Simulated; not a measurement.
# CO on Pt(100): change of the work function, part 3 of 5

Wanted: Δφ(θ) for CO/Pt(100), starting from the hollow site.

Plane-wave DFT, PBE, built-in PAW.

So far, work function, upper face (eV): step 2 (the clean slab) 5.65; step 3 (18 atoms, coverage 0.25 ML, cell 2x2) 6.41.

### Step 4. Adsorbate added, k-mesh 6×6×1, coverage 0.5 ML

System of this step: CO/Pt(100). The cell holds 20 atoms: 16 Pt, 2 C and 2 O. Cell: a = 5.544 Å, b = 5.544 Å, c = 25.894 Å, α = 90.0°, β = 90.0°, γ = 90.0°. Vacuum lies along c.

Another coverage, to see how the dipoles act on each other as their distance changes.

Contents of input.yaml:

```yaml
crystal:
  lattice:
    - [5.5437171646, 0.0, 0.0]
    - [0.0, 5.5437171646, 0.0]
    - [0.0, 0.0, 25.8943862558]
  atoms:
    - { symbol: Pt, position: [0.25, 0.25, 0.3475656813] }
    - { symbol: Pt, position: [0.0, 0.0, 0.4232577629] }
    - { symbol: Pt, position: [0.25, 0.25, 0.5004510367] }
    - { symbol: Pt, position: [0.0, 0.0, 0.5764348192] }
    - { symbol: Pt, position: [0.25, 0.75, 0.3475656813] }
    - { symbol: Pt, position: [0.0, 0.5, 0.4232577629] }
    - { symbol: Pt, position: [0.25, 0.75, 0.5004510367] }
    - { symbol: Pt, position: [0.0, 0.5, 0.5764348192] }
    - { symbol: Pt, position: [0.75, 0.25, 0.3475656813] }
    - { symbol: Pt, position: [0.5, 0.0, 0.4232577629] }
    - { symbol: Pt, position: [0.75, 0.25, 0.5004510367] }
    - { symbol: Pt, position: [0.5, 0.0, 0.5764348192] }
    - { symbol: Pt, position: [0.75, 0.75, 0.3475656813] }
    - { symbol: Pt, position: [0.5, 0.5, 0.4232577629] }
    - { symbol: Pt, position: [0.75, 0.75, 0.5004510367] }
    - { symbol: Pt, position: [0.5, 0.5, 0.5764348192] }
    - { symbol: C, position: [0.25, 0.25, 0.6076369643] }
    - { symbol: C, position: [0.75, 0.75, 0.6076369643] }
    - { symbol: O, position: [0.25, 0.25, 0.6524343187] }
    - { symbol: O, position: [0.75, 0.75, 0.6524343187] }
kpoints:
  mp_grid: { grid: [6, 6, 1] }
hamiltonian:
  xc: pbe
scf:
  occupations: { method: fermi_dirac, width: 0.1 }
  convergence: { dr2_threshold: 1.0e-08 }
efield:
  axis: 3
  dipole_correction: true
  ramp_position: 0.97
  ramp_width: 0.06
relax:
  f_tol: 0.02
  max_steps: 60
  constraints: [{ sites: [0, 1, 4, 5, 8, 9, 12, 13] }]
output:
  bader: true
  dos: { projected: true, e_range: [-8, 4] }
  write_potential: true
  write_density: true
  volumetric_format: npy
```

Started as:

```console
dft run input.yaml --threads 4 --pin off --max-ram 12288MiB --backend cpu --events-out ev --progress --plain --runs-dir out
```

Numbers of over 12 decimals in the logs are rounded to 6 here.

Output:

```text
[...]
Crystal: 20 atoms, lattice volume = 795.807 Å³
Basis set: ecut = 420 eV, 15579 PW (Γ), exchange–correlation on 80×80×360 points (8 copies of the dense FFT grid, shifted against one another)
Bands: 185, of which v1, the nominal top of the filled ones, is band 154 counted from 1 (153 counted from 0)
Symmetry: 16 space group operations
[...]
k-points: 10 of 36
[...]
SCF iter   1: F=—  HF=-201996.711927 eV  |F-HF|=—  |Δ(HF+E_count)|=         —  Δρ=1.57e-2  dr2=3.68e1  ethr=1.77e-3  p=-0.323 e·Å  D=-7.35e-2 V/Å  ΔV_dip=1.90 eV  dr2_dipole=1.34e1  V_vac-E_F(+/−)=6.88/4.98 eV  ⟨swp⟩=7.6  Hψ=7937  notcnv=0  defer=87
[...]
SCF iter  13: F=-201996.066521 eV  HF=-201996.066521 eV  |F-HF|=2.06e-8  |Δ(HF+E_count)|=   2.39e-7  Δρ=4.39e-7  dr2=3.24e-9  ethr=3.25e-12  p=-0.139 e·Å  D=-3.17e-2 V/Å  ΔV_dip=0.82 eV  dr2_dipole=1.27e-11  V_vac-E_F(+/−)=6.50/5.68 eV  ⟨swp⟩=19.3  Hψ=14518  notcnv=0
SCF 1 converged in 13 iterations: F = -201996.066521 eV  dr2 = 3.24e-9
[...]
relax step   1: F+E_penalty+E_count = -201996.06652098 eV  Δ(F+E_penalty+E_count) = +0.000e0 eV  max|allowed force component| = 5.628e0 eV/Å  Δτ_max = 0.0000 Å  (13 SCF iters, accepted)
[...]
SCF iter  12: F=-201997.177569 eV  HF=-201997.177569 eV  |F-HF|=1.18e-8  |Δ(HF+E_count)|=   8.03e-8  Δρ=4.00e-7  dr2=4.34e-9  ethr=3.25e-12  p=-0.206 e·Å  D=-4.67e-2 V/Å  ΔV_dip=1.21 eV  dr2_dipole=4.08e-10  V_vac-E_F(+/−)=6.86/5.65 eV  ⟨swp⟩=17.6  Hψ=14255  notcnv=0
SCF 2 converged in 12 iterations: F = -201997.177569 eV  dr2 = 4.34e-9
[...]
relax step   2: F+E_penalty+E_count = -201997.17756917 eV  Δ(F+E_penalty+E_count) = -1.111e0 eV  max|allowed force component| = 9.967e-1 eV/Å  Δτ_max = 0.1946 Å  (12 SCF iters, accepted)
[...]
SCF iter  12: F=-201997.665085 eV  HF=-201997.665085 eV  |F-HF|=2.59e-8  |Δ(HF+E_count)|=   5.25e-8  Δρ=4.46e-7  dr2=3.92e-9  ethr=3.25e-12  p=-0.202 e·Å  D=-4.60e-2 V/Å  ΔV_dip=1.19 eV  dr2_dipole=8.67e-11  V_vac-E_F(+/−)=6.85/5.66 eV  ⟨swp⟩=16.5  Hψ=13448  notcnv=0
SCF 3 converged in 12 iterations: F = -201997.665085 eV  dr2 = 3.92e-9
relax step   3: F+E_penalty+E_count = -201997.66508464 eV  Δ(F+E_penalty+E_count) = -4.875e-1 eV  max|allowed force component| = 5.402e-1 eV/Å  Δτ_max = 0.2000 Å  (12 SCF iters, accepted)
[...]
relax step   4: F+E_penalty+E_count = -201997.80552171 eV  Δ(F+E_penalty+E_count) = -1.404e-1 eV  max|allowed force component| = 2.786e-1 eV/Å  Δτ_max = 0.1673 Å  (12 SCF iters, accepted)
[...]
relax step   5: F+E_penalty+E_count = -201997.80856374 eV  Δ(F+E_penalty+E_count) = -3.042e-3 eV  max|allowed force component| = 1.387e-1 eV/Å  Δτ_max = 0.0126 Å  (9 SCF iters, accepted)
SCF iter   1: F=—  HF=-201997.809722 eV  |F-HF|=—  |Δ(HF+E_count)|=         —  Δρ=1.60e-4  dr2=2.20e-4  ethr=2.88e-7  p=-0.195 e·Å  D=-4.43e-2 V/Å  ΔV_dip=1.15 eV  dr2_dipole=7.23e-5  V_vac-E_F(+/−)=6.82/5.67 eV  ⟨swp⟩=3.0  Hψ=3545  notcnv=0
[...]
SCF iter   7: F=-201997.808834 eV  HF=-201997.808834 eV  |F-HF|=4.35e-8  |Δ(HF+E_count)|=   1.17e-7  Δρ=6.10e-7  dr2=6.63e-9  ethr=3.25e-12  p=-0.193 e·Å  D=-4.38e-2 V/Å  ΔV_dip=1.13 eV  dr2_dipole=6.07e-11  V_vac-E_F(+/−)=6.81/5.67 eV  ⟨swp⟩=10.1  Hψ=13199  notcnv=0
SCF 6 converged in 7 iterations: F = -201997.808834 eV  dr2 = 6.63e-9
relax step   6: F+E_penalty+E_count = -201997.80883357 eV  Δ(F+E_penalty+E_count) = -2.698e-4 eV  max|allowed force component| = 4.041e-3 eV/Å  Δτ_max = 0.0015 Å  (7 SCF iters, accepted)
[...]
SCF converged after 7 iterations
Free energy (F): -201997.808834 eV
[...]
Internal energy: -201997.005407 eV  (E = F + TS)
E sigma→0 (E₀):  -201997.407120 eV
Entropy (-TS):   -0.803426 eV (-40.171 meV/atom)
Fermi energy:    3.258025 eV
Dipole field:    D = -0.043806 V/Å  (p = -0.192653 e·Å, saw-weighted, corrected)
Work function:   Φ+ = 6.8054 eV   Φ− = 5.6711 eV
[...]
--- Forces (eV/Å), atoms counted from 1 ---
  atom   1  Pt     0.00000000    -0.00000000    -0.17530236
  atom   2  Pt    -0.00000000    -0.00000000     0.08292903
  atom   3  Pt     0.00000000     0.00000000    -0.00404083
  atom   4  Pt    -0.00000000     0.00000000     0.00168299
  atom   5  Pt     0.00000000    -0.00000000     0.00946111
  atom   6  Pt    -0.00000000    -0.00000000     0.08292903
  atom   7  Pt     0.00000000    -0.00000000    -0.00072550
  atom   8  Pt    -0.00000000    -0.00000000     0.00168299
  atom   9  Pt     0.00000000    -0.00000000     0.00946111
  atom  10  Pt    -0.00000000    -0.00000000     0.08292903
  atom  11  Pt     0.00000000    -0.00000000    -0.00072550
  atom  12  Pt     0.00000000    -0.00000000     0.00168299
  atom  13  Pt     0.00000000     0.00000000    -0.17530236
  atom  14  Pt    -0.00000000    -0.00000000     0.08292903
  atom  15  Pt     0.00000000     0.00000000    -0.00404083
  atom  16  Pt    -0.00000000     0.00000000     0.00168299
  atom  17  C      0.00000000    -0.00000000    -0.00250948
  atom  18  C      0.00000000     0.00000000    -0.00250948
  atom  19  O     -0.00000000     0.00000000     0.00389934
  atom  20  O     -0.00000000     0.00000000     0.00389934
  max |Σ_I F_I| component: 1.26e-5 eV/Å
--- Band table (eV; the first three rows and the last of 10) ---
  k-point 0: bands = [... 150 lower, 3.3587, 3.3999, 3.3999, 3.8421, 3.9201, 3.9994, 4.1809, 4.1809, ... 27 higher]
  k-point 1: bands = [... 150 lower, 3.2396, 3.2889, 3.3873, 3.4772, 3.4845, 3.6390, 3.6619, 3.7392, ... 27 higher]
  k-point 2: bands = [... 150 lower, 3.1239, 3.1362, 3.1922, 3.2723, 3.2881, 3.3690, 3.4903, 3.5133, ... 27 higher]
  k-point 9: bands = [... 150 lower, 2.3660, 2.3660, 3.1584, 3.1584, 3.1759, 3.1759, 3.1848, 3.1848, ... 27 higher]
--- Relaxed structure (6 steps of the walk, 6 accepted, 0 SCFs on fresh bases) ---
  F+E_penalty+E_count = -201997.80883357 eV   max|allowed force component| = 4.041e-3 eV/Å
  atoms:
    - { symbol: Pt, position: [0.25, 0.25, 0.3475656813] }
    - { symbol: Pt, position: [0.0, 0.0, 0.4232577629] }
    - { symbol: Pt, position: [0.25, 0.25, 0.502312] }
    - { symbol: Pt, position: [0, 0, 0.581578] }
    - { symbol: Pt, position: [0.25, 0.75, 0.3475656813] }
    - { symbol: Pt, position: [0.0, 0.5, 0.4232577629] }
    - { symbol: Pt, position: [0.25, 0.75, 0.500231] }
    - { symbol: Pt, position: [0, 0.5, 0.581578] }
    - { symbol: Pt, position: [0.75, 0.25, 0.3475656813] }
    - { symbol: Pt, position: [0.5, 0.0, 0.4232577629] }
    - { symbol: Pt, position: [0.75, 0.25, 0.500231] }
    - { symbol: Pt, position: [0.5, 0, 0.581578] }
    - { symbol: Pt, position: [0.75, 0.75, 0.3475656813] }
    - { symbol: Pt, position: [0.5, 0.5, 0.4232577629] }
    - { symbol: Pt, position: [0.75, 0.75, 0.502312] }
    - { symbol: Pt, position: [0.5, 0.5, 0.581578] }
    - { symbol: C, position: [0.25, 0.25, 0.627571] }
    - { symbol: C, position: [0.75, 0.75, 0.627571] }
    - { symbol: O, position: [0.25, 0.25, 0.673397] }
    - { symbol: O, position: [0.75, 0.75, 0.673397] }
--- Bader charges: 20 sites ---
  site symbol  charge [e]  shift [e]
     0     Pt     -0.0472     0.0000
     1     Pt      0.0537     0.0000
     2     Pt     -0.0124     0.0000
     3     Pt      0.0961     0.0013
     4     Pt     -0.0464     0.0000
     5     Pt      0.0537     0.0000
     6     Pt      0.0216     0.0000
     7     Pt      0.0961     0.0013
     8     Pt     -0.0464     0.0000
     9     Pt      0.0537     0.0000
    10     Pt      0.0216     0.0000
    11     Pt      0.0961     0.0013
    12     Pt     -0.0472     0.0000
    13     Pt      0.0537     0.0000
    14     Pt     -0.0123     0.0000
    15     Pt      0.0961     0.0013
    16      C      0.7978     0.0016
    17      C      0.7978     0.0016
    18      O     -1.0132     0.0043
    19      O     -1.0132     0.0043
  estimated error of the sums over rays = 3.7e-4 e
```

Run time: 5.7 min. Hardware: 4 threads of Arm Neoverse V1, shared host; peak memory 3.6 GiB.

Relaxation path:

```csv
step,energy less that of the first step (eV),largest force component (eV/Å)
1,0.0000,5.6278
2,-1.1110,0.9967
3,-1.5986,0.5402
4,-1.7390,0.2786
5,-1.7420,0.1387
6,-1.7423,0.0040
```

The run keeps the 16 symmetry operations that it works with, so distortions that break them were not tested.

The atoms that moved most (Å):

| atom | dx | dy | dz | length |
| --- | --- | --- | --- | --- |
| O19 | 0.000 | 0.000 | 0.543 | 0.543 |
| O20 | 0.000 | 0.000 | 0.543 | 0.543 |
| C17 | 0.000 | 0.000 | 0.516 | 0.516 |
| C18 | 0.000 | 0.000 | 0.516 | 0.516 |
| Pt4 | 0.000 | 0.000 | 0.133 | 0.133 |
| Pt8 | 0.000 | 0.000 | 0.133 | 0.133 |
| Pt16 | 0.000 | 0.000 | 0.133 | 0.133 |
| Pt12 | 0.000 | 0.000 | 0.133 | 0.133 |

The relaxed structure:

```xyz
20
Lattice="5.5437 0.0000 0.0000 0.0000 5.5437 0.0000 0.0000 0.0000 25.8944" Properties=species:S:1:pos:R:3
Pt    1.3859    1.3859    9.0000
Pt    0.0000    0.0000   10.9600
Pt    1.3859    1.3859   13.0071
Pt    0.0000    0.0000   15.0596
Pt    1.3859    4.1578    9.0000
Pt    0.0000    2.7719   10.9600
Pt    1.3859    4.1578   12.9532
Pt    0.0000    2.7719   15.0596
Pt    4.1578    1.3859    9.0000
Pt    2.7719    0.0000   10.9600
Pt    4.1578    1.3859   12.9532
Pt    2.7719    0.0000   15.0596
Pt    4.1578    4.1578    9.0000
Pt    2.7719    2.7719   10.9600
Pt    4.1578    4.1578   13.0071
Pt    2.7719    2.7719   15.0596
C     1.3859    1.3859   16.2506
C     4.1578    4.1578   16.2506
O     1.3859    1.3859   17.4372
O     4.1578    4.1578   17.4372
```

Numbers from this step:

* energy at zero smearing: -201997.4071 eV
* work function, upper face: 6.805 eV
* work function, lower face: 5.671 eV
* dipole along the normal: -0.1927 e·Å
* step between the vacuum levels: 1.134 eV

The density of states has structure finer than the step of the table below, so its rows give means over 0.5 eV, whole bins alone (the curve runs from -8 to 1.98 eV). Peaks (eV: height): -6.23: 47.6, -4.84: 50.3, -4.42: 43.0, -3.31: 46.4, -3.19: 43.1, -3.10: 61.6, -0.36: 44.5.

Density of states against energy, zero at the Fermi level; means over each step:

```csv
energy (eV),density of states (states/eV a cell)
-7.5,2.01
-7.0,9.93
-6.5,15.0
-6.0,24.1
-5.5,21.3
-5.0,20.4
-4.5,19.1
-4.0,25.8
-3.5,25.8
-3.0,28.9
-2.5,21.9
-2.0,29.7
-1.5,26.7
-1.0,29.4
-0.5,26.2
0.0,24.2
0.5,9.24
1.0,6.91
1.5,4.09
```

Projected DOS per atom over height of the atomic layer and energy from the Fermi level. Layers: Pt4 Pt4 Pt4 Pt4 C2 O2 from below.

Ten even steps from '0' (0.02 states/eV) to '9' (2.38 states/eV), each cell a mean:
```
010000
000000
111100
222100
776300
776501
956701
845801
755801
935801
644702
898701
557600
456601
445301
355401
485200
264247
143379
011235
001001
000000
```
Columns: height of the atomic layer (Å) from 9 to 17.4 (not evenly spaced); rows upwards: energy from the Fermi level (eV) from -7.96 to 1.95.

The relaxation took 6 steps and lowered the energy by 1.7 eV; the largest force on the free atoms ends at 0.0040 eV/Å.

The covered face has 6.81 eV, +1.16 eV against the clean one; the bare back face has moved by +0.03 eV, a measure of how thin the slab is.

### Step 5. Adsorbate added, k-mesh 11×11×1, coverage 1 ML

System of this step: CO/Pt(100). The cell holds 6 atoms: 4 Pt, 1 C and 1 O. Its edges and angles: a = 2.772 Å, b = 2.772 Å, c = 25.894 Å, α = 90.0°, β = 90.0°, γ = 90.0°. Vacuum lies along c.

Another coverage, to see how the dipoles act on each other as their distance changes.

input.yaml, the sections that differ from step 4:

```yaml
crystal:
  lattice:
    - [2.7718585823, 0.0, 0.0]
    - [0.0, 2.7718585823, 0.0]
    - [0.0, 0.0, 25.8943862558]
  atoms:
    - { symbol: Pt, position: [0.5, 0.5, 0.3475656813] }
    - { symbol: Pt, position: [0.0, 0.0, 0.4232577629] }
    - { symbol: Pt, position: [0.5, 0.5, 0.5004510367] }
    - { symbol: Pt, position: [0.0, 0.0, 0.5764348192] }
    - { symbol: C, position: [0.5, 0.5, 0.6076369643] }
    - { symbol: O, position: [0.5, 0.5, 0.6524343187] }
kpoints:
  mp_grid: { grid: [11, 11, 1] }
relax:
  f_tol: 0.02
  max_steps: 60
  constraints: [{ sites: [0, 1] }]
output:
  bader: true
  write_potential: true
  write_density: true
  volumetric_format: npy
# hamiltonian, scf, efield: as in step 4
```

Output:

```text
[...]
Crystal: 6 atoms, lattice volume = 198.952 Å³
Basis set: ecut = 420 eV, 3963 PW (Γ), exchange–correlation on 40×40×360 points (8 copies of the dense FFT grid, shifted against one another)
Bands: 50, of which v1, the nominal top of the filled ones, is band 41 counted from 1 (40 counted from 0)
Symmetry: 8 space group operations
[...]
- { symbol: C, position: [0.5, 0.5, 0.632214] }
    - { symbol: O, position: [0.5, 0.5, 0.677561] }
--- Bader charges: 6 sites ---
  site symbol  charge [e]  shift [e]
     0     Pt     -0.0434     0.0000
     1     Pt      0.0539     0.0000
     2     Pt     -0.0464     0.0000
     3     Pt      0.1959     0.0019
     4      C      0.8525     0.0033
     5      O     -1.0124     0.0052
  estimated error of the sums over rays = 4.3e-4 e
[key lines of the parts left out:]
SCF converged after 8 iterations
Free energy (F): -50907.497787 eV
Fermi energy:    3.848866 eV
Dipole field:    D = -0.042009 V/Å  (p = -0.046188 e·Å, saw-weighted, corrected)
Work function:   Φ+ = 6.7945 eV   Φ− = 5.7066 eV
```

Wall time 43 s (4 threads); peak memory 0.58 GiB.

The steps of the relaxation:

| step | energy less that of the first step (eV) | largest force component (eV/Å) |
| --- | --- | --- |
| 1 | 0.0000 | 4.5240 |
| 2 | -0.6476 | 2.1076 |
| 3 | -0.9267 | 1.3157 |
| 4 | -1.0449 | 0.3108 |
| 5 | -1.0549 | 0.0587 |
| 6 | -1.0549 | 0.0097 |

Forces are held to the 8 operations that the run works with; a distortion that breaks them can't arise in this run.

The atoms that moved most (Å):

| atom | dx | dy | dz | length |
| --- | --- | --- | --- | --- |
| O6 | 0.000 | 0.000 | 0.651 | 0.651 |
| C5 | 0.000 | 0.000 | 0.636 | 0.636 |
| Pt4 | 0.000 | 0.000 | 0.221 | 0.221 |
| Pt3 | 0.000 | 0.000 | 0.018 | 0.018 |

The relaxed structure:

```xyz
6
Lattice="2.7719 0.0000 0.0000 0.0000 2.7719 0.0000 0.0000 0.0000 25.8944" Properties=species:S:1:pos:R:3
Pt    1.3859    1.3859    9.0000
Pt    0.0000    0.0000   10.9600
Pt    1.3859    1.3859   12.9773
Pt    0.0000    0.0000   15.1471
C     1.3859    1.3859   16.3708
O     1.3859    1.3859   17.5450
```

The relaxation took 6 steps and lowered the energy by 1.1 eV; the largest force on the free atoms ends at 0.0097 eV/Å.

The covered face has 6.79 eV, +1.15 eV against the clean one; the bare back face has moved by +0.06 eV, a measure of how thin the slab is.

### Step 6. Work function against coverage

This step: plane-wave DFT, PBE, built-in PAW; work function against coverage.

The runs are now put side by side.

Numbers from this step:

```yaml
work_function_of_the_clean_face: 5.647 eV
largest_change_of_the_work_function: 1.158 eV
```

The work function of the covered face by coverage:

```
coverage (adsorbates/nm²)  work function of the covered face (eV)
                     0.00                                    5.65
                     3.25                                    6.41
                     6.51                                    6.81
                    13.02                                    6.79
```

The dipole per adsorbate comes from the change of the cell's dipole. Coverage, by row:

| coverage (1/nm²) | coverage (ML) | work function (eV) | change (eV) | dipole per adsorbate, positive end outwards (debye) | mean height of the added atoms over the highest substrate atom (Å) |
| --- | --- | --- | --- | --- | --- |
| 3.254 | 0.25 | 6.415 | 0.7675 | -0.61 | 1.748 |
| 6.508 | 0.5 | 6.805 | 1.158 | -0.462 | 1.784 |
| 13.02 | 1 | 6.794 | 1.147 | -0.221 | 1.811 |

(Continued in part 4 of 5.)

[Logs are printed without paths, hosts, clocks, repeated set-up lines and the standing remarks that a program may print on its own settings, such as how far it seeks lower states.]

[Hosts, paths, dates, database ids (printed as entryN), source tags and the programs' standing remarks are cut or masked in the printed files.]

[Maps of the electrostatic potential energy from the program leave out the sawtooth potential of an applied field or a dipole correction, so their vacuum need not be flat; planar profiles and work functions include it.]

[The density of states shown here was stored with 400 of the rows of the run's finer table, so its peaks can read low, often by over a quarter, or be missed, and its means over a window can be off by a tenth or more.]
